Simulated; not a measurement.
```
! title: A hypothetical structure for HfN2
! method: DFT, PBE, plane-wave PAW, files of the set soft_1, scalar-relativistic, no spin, cell and ions relaxed at zero pressure; PAW set soft_1 (and 1 further level or step)
! program: unnamed code
! settings of one run: cutoff 420 eV, 9×9×8 k-mesh, Fermi-Dirac occupations, smearing width 0.05 eV, PAW set soft 1
! cost: 2 runs, 11 s in all on 4 threads of Intel Xeon Platinum 8375C at 2.90GHz (Ice Lake), shared host (the runs of this entry)
! notes: Bands cross the Fermi level, so it is a metal or semimetal at this level. Spin-orbit coupling is left out, which can matter for elements this heavy.
! space group, relaxed: P6/mmm
! conventional cell: a = 3.454, b = 3.454, c = 2.917 Å; α = 90.0°, β = 90.0°, γ = 120.0°
! volume per atom: 10.05 Å³ (guess 10.76)
CELL_PARAMETERS angstrom
3.45403 0.00000 0.00000
-1.72702 2.99128 0.00000
0.00000 0.00000 2.91740
ATOMIC_POSITIONS crystal
Hf 0.00000 0.00000 0.00000
N 0.66667 0.33333 0.50000
N 0.33333 0.66667 0.50000
```

[Logs are printed without paths, hosts, clocks, repeated set-up lines and the standing remarks that a program may print on its own settings, such as how far it seeks lower states.]

[Hosts, paths, dates, database ids (printed as entryN), source tags and the programs' standing remarks are cut or masked in the printed files.]
